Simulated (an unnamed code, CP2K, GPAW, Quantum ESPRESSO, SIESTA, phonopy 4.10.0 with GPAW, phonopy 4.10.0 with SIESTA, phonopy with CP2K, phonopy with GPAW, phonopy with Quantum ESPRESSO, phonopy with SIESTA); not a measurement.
# BeAgI3 (Pm-3m): frozen phonons in the unit cell, part 2 of 3

Is this structure of BeAgI3 (Pm-3m) stable at the zone centre, and do the programs agree?

Quantum ESPRESSO 7.5; DFT LDA, scalar-relativistic, plane waves, JTH PAW pseudopotentials (first level; the others are named where they enter).

So far, highest optical zone-centre mode (no LO-TO term) (cm⁻¹): step 5 (from forces to phonons, Quantum ESPRESSO LDA (own cell)) 120.

The structure was built from a prototype and need not be the compound's stable phase.

## Step 7: Force constants by phonopy, SIESTA LDA TZP

Level of this step: DFT LDA, numerical atomic orbitals (TZP), PseudoDojo norm-conserving pseudopotentials converted to PSML (phonopy 4.10.0 with SIESTA).

The input, phonons.py:

```python
import numpy as np
import phonopy

ph = phonopy.load('phonopy_disp.yaml', produce_fc=False, is_nac=False)
f = np.load('forces.npy')
ph.forces = f - f.mean(axis=1, keepdims=True)
ph.produce_force_constants()
ph.symmetrize_force_constants()
ph.run_qpoints([[0, 0, 0]])
print('THz', np.round(ph.qpoints.frequencies[0], 3))
ph.set_irreps([0, 0, 0], degeneracy_tolerance=0.05)
ph.show_irreps()
```

Started as:

```sh
$ python phonons.py
```

What it wrote:

```text
THz [-3.433 -3.433 -3.433 -2.213 -2.213 -2.213 -1.889 -1.889 -1.889 -0.
 -0.     0.     3.944  3.944  3.944]

-------------------------------
  Irreducible representations
-------------------------------
q-point: [0. 0. 0.]
Point group: m-3m
Point group at q-point: m-3m

Original rotation matrices:

     1         2         3         4         5         6
 --------  --------  --------  --------  --------  --------
  1  0  0  -1  0  0   0 -1  0   0  1  0  -1  0  0   1  0  0
  0  1  0   0 -1  0   1  0  0  -1  0  0   0 -1  0   0  1  0
  0  0  1   0  0 -1   0  0  1   0  0 -1   0  0  1   0  0 -1

     7         8         9        10        11        12
 --------  --------  --------  --------  --------  --------
  0  1  0   0 -1  0   1  0  0  -1  0  0   0 -1  0   0  1  0
 -1  0  0   1  0  0   0 -1  0   0  1  0  -1  0  0   1  0  0
  0  0  1   0  0 -1   0  0 -1   0  0  1   0  0 -1   0  0  1

    13        14        15        16        17        18
 --------  --------  --------  --------  --------  --------
 -1  0  0   1  0  0   0  1  0   0 -1  0   0  0  1   0  0 -1
  0  1  0   0 -1  0   1  0  0  -1  0  0   1  0  0  -1  0  0
  0  0 -1   0  0  1   0  0 -1   0  0  1   0  1  0   0 -1  0

    19        20        21        22        23        24
 --------  --------  --------  --------  --------  --------
  0  0  1   0  0 -1   0  0  1   0  0 -1   0  0  1   0  0 -1
  0 -1  0   0  1  0  -1  0  0   1  0  0   0  1  0   0 -1  0
  1  0  0  -1  0  0   0 -1  0   0  1  0  -1  0  0   1  0  0

    25        26        27        28        29        30
 --------  --------  --------  --------  --------  --------
  0  0 -1   0  0  1   0  0 -1   0  0  1   0  0 -1   0  0  1
  1  0  0  -1  0  0   0 -1  0   0  1  0  -1  0  0   1  0  0
  0 -1  0   0  1  0  -1  0  0   1  0  0   0  1  0   0 -1  0

    31        32        33        34        35        36
 --------  --------  --------  --------  --------  --------
  0  0 -1   0  0  1   0  1  0   0 -1  0   1  0  0  -1  0  0
[...]
37        38        39        40        41        42
 --------  --------  --------  --------  --------  --------
[...]
43        44        45        46        47        48
 --------  --------  --------  --------  --------  --------
[...]
Transformation matrix:

 1.000  0.000  0.000
 0.000  1.000  0.000
 0.000  0.000  1.000

Rotation matrices after transformation matrix:

     E         i        C4        S4       C4^2       sgh
 --------  --------  --------  --------  --------  --------
[...]
C4        S4       C4^2       sgh       C2        sgd
 --------  --------  --------  --------  --------  --------
[...]
C4^2       sgh       C2        sgd       C3        S6
 --------  --------  --------  --------  --------  --------
[...]
C2        sgd       C3        S6        C4        S4
 --------  --------  --------  --------  --------  --------
[...]
C3        S6        C2        sgd       C3        S6
 --------  --------  --------  --------  --------  --------
[...]
C4        S4        C3        S6        C4        S4
 --------  --------  --------  --------  --------  --------
[...]
0  1  0   0 -1  0   0  0  1   0  0 -1   0  0  1   0  0 -1
  1  0  0  -1  0  0   1  0  0  -1  0  0   0 -1  0   0  1  0

    C3        S6        C2        sgd       C3        S6
 --------  --------  --------  --------  --------  --------
  0 -1  0   0  1  0  -1  0  0   1  0  0   0 -1  0   0  1  0
  0  0  1   0  0 -1   0  0  1   0  0 -1   0  0 -1   0  0  1
 -1  0  0   1  0  0   0  1  0   0 -1  0   1  0  0  -1  0  0

    C2        sgd       C3        S6        C4        S4
 --------  --------  --------  --------  --------  --------
 -1  0  0   1  0  0   0  1  0   0 -1  0   1  0  0  -1  0  0
  0  0 -1   0  0  1   0  0 -1   0  0  1   0  0 -1   0  0  1
  0 -1  0   0  1  0  -1  0  0   1  0  0   0  1  0   0 -1  0

Character table:

  1 (  -3.433): T1u
    ( 3,   0.0) ( 3, 180.0) ( 1,   0.0) ( 1, 180.0) ( 1, 180.0) ( 1,   0.0)
    ( 1,   0.0) ( 1, 180.0) ( 1, 180.0) ( 1,   0.0) ( 1, 180.0) ( 1,   0.0)
    ( 1, 180.0) ( 1,   0.0) ( 1, 180.0) ( 1,   0.0) ( 0,   0.0) ( 0,   0.0)
    ( 1, 180.0) ( 1,   0.0) ( 0,   0.0) ( 0,   0.0) ( 1,   0.0) ( 1, 180.0)
    ( 0,   0.0) ( 0,   0.0) ( 1, 180.0) ( 1,   0.0) ( 0,   0.0) ( 0,   0.0)
    ( 1,   0.0) ( 1, 180.0) ( 0,   0.0) ( 0,   0.0) ( 1,   0.0) ( 1, 180.0)
    ( 0,   0.0) ( 0,   0.0) ( 1, 180.0) ( 1,   0.0) ( 0,   0.0) ( 0,   0.0)
    ( 1, 180.0) ( 1,   0.0) ( 0,   0.0) ( 0,   0.0) ( 1,   0.0) ( 1, 180.0)

  4 (  -2.213): T2u
    ( 3,   0.0) ( 3, 180.0) ( 1, 180.0) ( 1,   0.0) ( 1, 180.0) ( 1,   0.0)
    ( 1, 180.0) ( 1,   0.0) ( 1, 180.0) ( 1,   0.0) ( 1,   0.0) ( 1, 180.0)
    ( 1, 180.0) ( 1,   0.0) ( 1,   0.0) ( 1, 180.0) ( 0,   0.0) ( 0,   0.0)
    ( 1,   0.0) ( 1, 180.0) ( 0,   0.0) ( 0,   0.0) ( 1, 180.0) ( 1,   0.0)
    ( 0,   0.0) ( 0,   0.0) ( 1,   0.0) ( 1, 180.0) ( 0,   0.0) ( 0,   0.0)
    ( 1, 180.0) ( 1,   0.0) ( 0,   0.0) ( 0,   0.0) ( 1, 180.0) ( 1,   0.0)
    ( 0,   0.0) ( 0,   0.0) ( 1,   0.0) ( 1, 180.0) ( 0,   0.0) ( 0,   0.0)
    ( 1,   0.0) ( 1, 180.0) ( 0,   0.0) ( 0,   0.0) ( 1, 180.0) ( 1,   0.0)

  7 (  -1.889): T1u
[...]
10 (  -0.000): T1u
[...]
13 (   3.944): T1u
    ( 3,   0.0) ( 3, 180.0) ( 1,   0.0) ( 1, 180.0) ( 1, 180.0) ( 1,   0.0)
    ( 1,   0.0) ( 1, 180.0) ( 1, 180.0) ( 1,   0.0) ( 1, 180.0) ( 1,   0.0)
    ( 1, 180.0) ( 1,   0.0) ( 1, 180.0) ( 1,   0.0) ( 0,   0.0) ( 0,   0.0)
    ( 1, 180.0) ( 1,   0.0) ( 0,   0.0) ( 0,   0.0) ( 1,   0.0) ( 1, 180.0)
    ( 0,   0.0) ( 0,   0.0) ( 1, 180.0) ( 1,   0.0) ( 0,   0.0) ( 0,   0.0)
    ( 1,   0.0) ( 1, 180.0) ( 0,   0.0) ( 0,   0.0) ( 1,   0.0) ( 1, 180.0)
    ( 0,   0.0) ( 0,   0.0) ( 1, 180.0) ( 1,   0.0) ( 0,   0.0) ( 0,   0.0)
    ( 1, 180.0) ( 1,   0.0) ( 0,   0.0) ( 0,   0.0) ( 1,   0.0) ( 1, 180.0)
```

Numbers from this step:

```
highest optical zone-centre mode (no LO-TO term) : 131.6 cm⁻¹
lowest optical zone-centre mode                  : -114.5 cm⁻¹
```

No LO-TO term; unit eigenvectors of the mass-weighted matrix. Modes at Γ, with each element's share of the kinetic energy (negative means imaginary):

```
mode  frequency (cm⁻¹)  symmetry  Ag %  Be %  I %
   1            -114.5       T1u     2    87   11
   2            -114.5       T1u     2    87   11
   3            -114.5       T1u     2    87   11
   4             -73.8       T2u     0     0  100
   5             -73.8       T2u     0     0  100
   6             -73.8       T2u     0     0  100
   7             -63.0       T1u    76     5   19
   8             -63.0       T1u    76     5   19
   9             -63.0       T1u    76     5   19
  10               0.0       T1u    22     2   77
  11               0.0       T1u    22     2   77
  12               0.0       T1u    22     2   77
  13             131.6       T1u     0     6   93
  14             131.6       T1u     0     6   93
  15             131.6       T1u     0     6   93
```

Displacements in mode 2 (-114.5 cm⁻¹), the largest set to 1:
```
Ag1  0.04  0.00  0.00
Be2  1.00  0.03 -0.03
I3  -0.07  0.00  0.00
I4  -0.07  0.00  0.00
I5   0.03  0.00  0.00
```

Displacements in mode 15 (131.6 cm⁻¹), the largest set to 1:
```
Ag1 -0.07  0.00  0.00
Be2 -1.00  0.00  0.00
I3  -0.38  0.00  0.00
I4  -0.38  0.00  0.00
I5   0.89  0.00  0.00
```

The highest optical mode goes from 120 cm⁻¹ in the first level to 132 cm⁻¹ in the same cell.

## Step 8: The two compared: Quantum ESPRESSO LDA JTH PAW 50 (own cell) and SIESTA LDA TZP

Both runs label their modes, so like is set beside like.

Worked out from the results:

```yaml
root_mean_square_difference: 31.2 cm⁻¹
largest_difference: 61.18 cm⁻¹
```

Optical modes, paired by symmetry label. Frequencies side by side, by row:

```
q (reciprocal lattice)  mode  Quantum ESPRESSO LDA JTH PAW 50 (own cell) (cm⁻¹)  SIESTA LDA TZP (cm⁻¹)
                 0 0 0     1                                             -175.7                 -114.5
                 0 0 0     2                                             -175.7                 -114.5
                 0 0 0     3                                             -175.7                 -114.5
                 0 0 0     4                                             -75.79                 -73.82
                 0 0 0     5                                             -75.79                 -73.82
                 0 0 0     6                                             -75.79                 -73.82
                 0 0 0     7                                             -64.77                    -63
                 0 0 0     8                                             -64.77                    -63
                 0 0 0     9                                             -64.77                    -63
                 0 0 0    13                                              119.5                  131.6
                 0 0 0    14                                              119.5                  131.6
                 0 0 0    15                                              119.5                  131.6
```

The largest difference on the solved modes is 61.2 cm⁻¹, 35 % of the first level's largest frequency in size, on a mode that goes from 176i to 115i cm⁻¹.

## Step 9: Forces on displaced atoms, GPAW LDA dzp

Atomic orbitals (dzp) on a grid make a smaller and less complete basis than plane waves.

This step: DFT LDA, scalar-relativistic, numerical atomic orbitals (dzp), GPAW PAW setups (GPAW 26.7.0).

The input, forces.py:

```python
import os
import numpy as np
from ase.io import read, write
from gpaw import GPAW, FermiDirac
from glob import glob
from ase.parallel import parprint, world

def calculator(label):
    return GPAW(mode='lcao', basis='dzp', h=0.14, xc='LDA', kpts={'size': (8, 8, 8), 'gamma': True},
                occupations=FermiDirac(0.1), convergence={'density': 1e-7}, maxiter=200, txt=label + '.txt')

forces = []
for name in sorted(glob('POSCAR-*')):
    atoms = read(name, format='vasp')
    atoms.calc = calculator(name.replace('POSCAR', 'disp'))
    forces.append(atoms.get_forces())
    parprint(name, 'energy', round(atoms.get_potential_energy(), 6), 'eV  largest force', round(float(abs(forces[-1]).max()), 5), 'eV/A', flush=True)
if world.rank == 0:
    np.save('forces.npy', np.array(forces))
```

The input, POSCAR:

```
Ag Be I 
 1.0000000000000000
     5.1484787999999977    0.0000000000000000    0.0000000000000000
     0.0000000000000000    5.1484787999999977    0.0000000000000000
     0.0000000000000000    0.0000000000000000    5.1484787999999977
 Ag  Be  I  
   1   1   3
Direct
  0.0000000000000000  0.0000000000000000  0.0000000000000000
  0.5000000000000000  0.5000000000000000  0.5000000000000000
  0.5000000000000000  0.5000000000000000  0.0000000000000000
  0.5000000000000000  0.0000000000000000  0.5000000000000000
  0.0000000000000000  0.5000000000000000  0.5000000000000000
```

The input, displace.py:

```python
import phonopy
from phonopy.interface.calculator import read_crystal_structure, write_supercells_with_displacements

cell, info = read_crystal_structure('POSCAR', interface_mode='vasp')
ph = phonopy.Phonopy(cell, supercell_matrix=[1, 1, 1], primitive_matrix='P')
ph.generate_displacements(distance=0.01)
write_supercells_with_displacements('vasp', ph.supercell, ph.supercells_with_displacements)
ph.save('phonopy_disp.yaml')
print(len(ph.supercells_with_displacements), 'displaced supercells of', len(ph.supercell), 'atoms')
```

Started as:

```sh
$ python displace.py
$ mpirun -n 4 gpaw python forces.py
```

What it wrote:

```text
POSCAR-001 energy -11.260158 eV  largest force 0.01396 eV/A
POSCAR-002 energy -11.260131 eV  largest force 0.01201 eV/A
POSCAR-003 energy -11.259974 eV  largest force 0.04258 eV/A
```

Numbers from this step:

- net force left over, by displaced cell: 0.00182, 0.00401, 0.00254 eV/Å

The largest force components lie between 0.012 and 0.043 eV/Å. The forces don't sum to zero: up to 0.0040 eV/Å is left over, a ripple of the grid that the frequencies inherit.

## Step 10: Force constants by phonopy, GPAW LDA dzp

phonons.py is that of step 7.

Started as:

```sh
$ python phonons.py
```

What it wrote:

```text
THz [-4.745 -4.745 -4.745 -2.406 -2.406 -2.406 -1.98  -1.98  -1.98  -0.
 -0.     0.     4.344  4.344  4.344]

-------------------------------
  Irreducible representations
-------------------------------
q-point: [0. 0. 0.]
Point group: m-3m
Point group at q-point: m-3m

Original rotation matrices:

     1         2         3         4         5         6
 --------  --------  --------  --------  --------  --------
  1  0  0  -1  0  0   0 -1  0   0  1  0  -1  0  0   1  0  0
  0  1  0   0 -1  0   1  0  0  -1  0  0   0 -1  0   0  1  0
  0  0  1   0  0 -1   0  0  1   0  0 -1   0  0  1   0  0 -1

     7         8         9        10        11        12
 --------  --------  --------  --------  --------  --------
[...]
13        14        15        16        17        18
 --------  --------  --------  --------  --------  --------
[...]
37        38        39        40        41        42
[...]
43        44        45        46        47        48
[...]
Transformation matrix:

 1.000  0.000  0.000
 0.000  1.000  0.000
[...]
C2        sgd       C3        S6        C4        S4
[...]
C3        S6        C2        sgd       C3        S6
[...]
C4        S4        C3        S6        C4        S4
[...]
C3        S6        C2        sgd       C3        S6
 --------  --------  --------  --------  --------  --------
[...]
C2        sgd       C3        S6        C4        S4
 --------  --------  --------  --------  --------  --------
[...]
0  0 -1   0  0  1   0  0 -1   0  0  1   0  0 -1   0  0  1
  0 -1  0   0  1  0  -1  0  0   1  0  0   0  1  0   0 -1  0

Character table:

  1 (  -4.745): T1u
    ( 3,   0.0) ( 3, 180.0) ( 1,   0.0) ( 1, 180.0) ( 1, 180.0) ( 1,   0.0)
    ( 1,   0.0) ( 1, 180.0) ( 1, 180.0) ( 1,   0.0) ( 1, 180.0) ( 1,   0.0)
    ( 1, 180.0) ( 1,   0.0) ( 1, 180.0) ( 1,   0.0) ( 0,   0.0) ( 0,   0.0)
[...]
4 (  -2.406): T2u
[...]
7 (  -1.980): T1u
[...]
10 (  -0.000): T1u
[...]
13 (   4.344): T1u
[...]
( 0,   0.0) ( 0,   0.0) ( 1, 180.0) ( 1,   0.0) ( 0,   0.0) ( 0,   0.0)
    ( 1, 180.0) ( 1,   0.0) ( 0,   0.0) ( 0,   0.0) ( 1,   0.0) ( 1, 180.0)
```

Numbers from this step:

```
highest optical zone-centre mode (no LO-TO term) : 144.9 cm⁻¹
lowest optical zone-centre mode                  : -158.3 cm⁻¹
```

No LO-TO term; unit eigenvectors of the mass-weighted matrix. The modes at Γ (shares of kinetic energy by element, %) (negative means imaginary):

```
mode  frequency (cm⁻¹)  symmetry  Ag %  Be %  I %
   1            -158.3       T1u     1    86   14
   2            -158.3       T1u     1    86   13
   3            -158.3       T1u     1    86   13
   4             -80.3       T2u     0     0  100
   5             -80.3       T2u     0     0  100
   6             -80.3       T2u     0     0  100
   7             -66.0       T1u    78     3   20
   8             -66.0       T1u    78     3   20
   9             -66.0       T1u    78     3   20
  10               0.0       T1u    22     2   77
  11               0.0       T1u    22     2   77
  12               0.0       T1u    22     2   77
  13             144.9       T1u     0    10   90
  14             144.9       T1u     0    10   90
  15             144.9       T1u     0    10   90
```

Displacements in mode 3 (-158.3 cm⁻¹), the largest set to 1:
```
Ag1  0.00  0.00  0.02
Be2  0.00  0.18  1.00
I3   0.00 -0.01  0.04
I4   0.00  0.01 -0.07
I5   0.00 -0.01 -0.07
```

Displacements in mode 15 (144.9 cm⁻¹), the largest set to 1:
```
Ag1 -0.04  0.00  0.00
Be2 -1.00  0.00  0.00
I3  -0.30  0.00  0.00
I4  -0.30  0.00  0.00
I5   0.70  0.00  0.00
```

The highest optical mode goes from 120 cm⁻¹ in the first level to 145 cm⁻¹ in the same cell.

## Step 11: The two compared: Quantum ESPRESSO LDA JTH PAW 50 (own cell) and GPAW LDA dzp

Worked out from the results:

```yaml
root_mean_square_difference: 15.56 cm⁻¹
largest_difference: 25.37 cm⁻¹
```

Optical modes, paired by symmetry label. Frequencies side by side, by row:

```
q (reciprocal lattice)  mode  Quantum ESPRESSO LDA JTH PAW 50 (own cell) (cm⁻¹)  GPAW LDA dzp (cm⁻¹)
                 0 0 0     1                                             -175.7               -158.3
                 0 0 0     2                                             -175.7               -158.3
                 0 0 0     3                                             -175.7               -158.3
                 0 0 0     4                                             -75.79               -80.26
                 0 0 0     5                                             -75.79               -80.26
                 0 0 0     6                                             -75.79               -80.26
                 0 0 0     7                                             -64.77               -66.03
                 0 0 0     8                                             -64.77               -66.03
                 0 0 0     9                                             -64.77               -66.03
                 0 0 0    13                                              119.5                144.9
                 0 0 0    14                                              119.5                144.9
                 0 0 0    15                                              119.5                144.9
```

The largest difference on the solved modes is 25.4 cm⁻¹, 14 % of the first level's largest frequency in size, on a mode that goes from 120 to 145 cm⁻¹.

## Step 12: Forces on displaced atoms, CP2K GFN1-xTB

Extended tight binding keeps a minimal basis and fitted matrix elements, to save cost against DFT; its parameters were fitted to molecules.

This step: GFN1-xTB tight binding, periodic (CP2K 2026.2).

The input, forces.py:

```python
import os
import numpy as np
from ase.io import read, write
from ase.calculators.cp2k import CP2K
from glob import glob

INP = '''&FORCE_EVAL
 &DFT
  &QS
   METHOD xTB
   EPS_DEFAULT 1E-12
   &XTB
    GFN_TYPE 1
    DO_EWALD T
    CHECK_ATOMIC_CHARGES F
   &END
  &END
  &POISSON
   &EWALD
    EWALD_TYPE SPME
    ALPHA 1.0
    GMAX 75
   &END
  &END
  &KPOINTS
   SCHEME MONKHORST-PACK 8 8 8
   GAMMA_CENTERED T
  &END
  &SCF
   EPS_SCF 1E-6
   SCF_GUESS ATOMIC
   ADDED_MOS 10
   &DIAGONALIZATION
   &END
   &MIXING
    METHOD BROYDEN_MIXING
    ALPHA 0.2
    NBUFFER 10
   &END
   &SMEAR
    METHOD FERMI_DIRAC
    ELECTRONIC_TEMPERATURE 1160
   &END
  &END
 &END
&END'''

def calculator(label):
    return CP2K(command='mpirun -n 4 cp2k.psmp -s', label=label, xc=None, basis_set=None, basis_set_file=None, potential_file=None,
                pseudo_potential=None, cutoff=None, max_scf=200, poisson_solver=None, stress_tensor=False, print_level='MEDIUM', inp=INP)

forces = []
for name in sorted(glob('POSCAR-*')):
    atoms = read(name, format='vasp')
    atoms.calc = calculator(name.replace('POSCAR', 'disp'))
    forces.append(atoms.get_forces())
    print(name, 'energy', round(atoms.get_potential_energy(), 6), 'eV  largest force', round(float(abs(forces[-1]).max()), 5), 'eV/A', flush=True)
    atoms.calc.close()
np.save('forces.npy', np.array(forces))
```

POSCAR is that of step 9.

Edit displace.py of step 9 so:

```diff
@@ -5,3 +5,3 @@
 ph = phonopy.Phonopy(cell, supercell_matrix=[1, 1, 1], primitive_matrix='P')
-ph.generate_displacements(distance=0.01)
+ph.generate_displacements(distance=0.03)
 write_supercells_with_displacements('vasp', ph.supercell, ph.supercells_with_displacements)
```

Started as:

```sh
$ python displace.py
$ python forces.py
```

What it wrote:

```text
POSCAR-001 energy -451.972748 eV  largest force 0.07539 eV/A
POSCAR-002 energy -451.971084 eV  largest force 0.12998 eV/A
POSCAR-003 energy -451.969696 eV  largest force 0.21177 eV/A
```

Numbers from this step:

```yaml
net_force_left_over_by_displaced_cell: 0, 0, 0 eV/Å
```

The largest force components lie between 0.075 and 0.21 eV/Å.

(Continued in part 3 of 3.)

[Host names and launcher messages were left out of these logs when they were recorded.]

[Logs are printed without paths, hosts, clocks, repeated set-up lines and the standing remarks that a program may print on its own settings, such as how far it seeks lower states.]

[Hosts, paths, dates, database ids (printed as entryN), source tags and the programs' standing remarks are cut or masked in the printed files.]
